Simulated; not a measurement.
Computed results, one entry a study.

```json
{"subject": "From HSE06 to G0W0: ZnGaAsSe (zincblende [110] superlattice) (Pmm2)", "lattice_ang": [[3.9505, 0.0, 0.0], [0.0, 5.5491, 0.0002], [0.0, 0.0001, 4.0038]], "atoms": [["Zn", 1.0, 0.9834, 0.25], ["Se", 0.5, 0.2475, 0.25], ["Ga", 0.5, 0.514, 0.75], ["As", 1.0, 0.7551, 0.75]], "method": "G0W0 on HSE06, plane waves, PAW; PAW set soft_1 (and 1 further level or step)", "program": "unnamed code", "settings_of_one_run": "cutoff 420 eV, 4×4×4 k-mesh, PAW set soft 1, empty bands 79, screening cutoff 54 eV, screening contour deformation, QP bands (v2, c2), n 1, m 1", "cost": "2 runs, 3.7 min in all on 4 threads of Arm Neoverse V1, shared host (the runs of this entry)", "notes": "The structure was built from a prototype and need not be the compound’s stable phase. In doubt: masses and optical values from hybrid runs of this build are listed as unsure (in some of the runs), which bears on the screening that GW takes from such a start. The structure was relaxed with LDA. Limits: no spin-orbit coupling. No second run with other bands and screening cutoff is shown, so the distance to the basis limit is not known. On another start, G0W0@LDA runs of this series (4×4×4 mesh, soft_1 PAW; not shown as steps) give 1.037 eV with 71 bands and 36 eV and 0.985 eV with 198 bands and 90 eV. The program doubts an edge level of G0W0@LDA with 71 bands (4×4×4, soft_1 PAW).", "results": {"hse06_gap_over_mesh_and_listed_points": "1.237 eV, from k = Γ to k = (0.500, -0.500, 0.000)", "g0w0_hse06_gap_over_10_of_30_irreducible_mesh_points": "1.520 eV, from k = Γ to k = (-0.500, -0.500, 0.000)", "gw_settings": "4×4×4 mesh, 79 empty bands, screening to 54 eV, PAW set soft_1 files", "known_limits": "finite bands, screening cutoff and k mesh; no spin-orbit coupling in G0W0; d shells not analysed"}}
```

[Paths, hosts, dates, memory and timing lines, banners, echoed tables and standing remarks are left out of the program output.]

[Logs are printed without paths, hosts, clocks, repeated set-up lines and the standing remarks that a program may print on its own settings, such as how far it seeks lower states.]

[Runs of the session that timed out or met a known fault of the program may be left out.]

[Cells called generated may have been cut or substituted from an entry of the Crystallography Open Database or the Materials Project.]

[Hosts, paths, dates, database ids (printed as entryN), source tags and the programs' standing remarks are cut or masked in the printed files.]
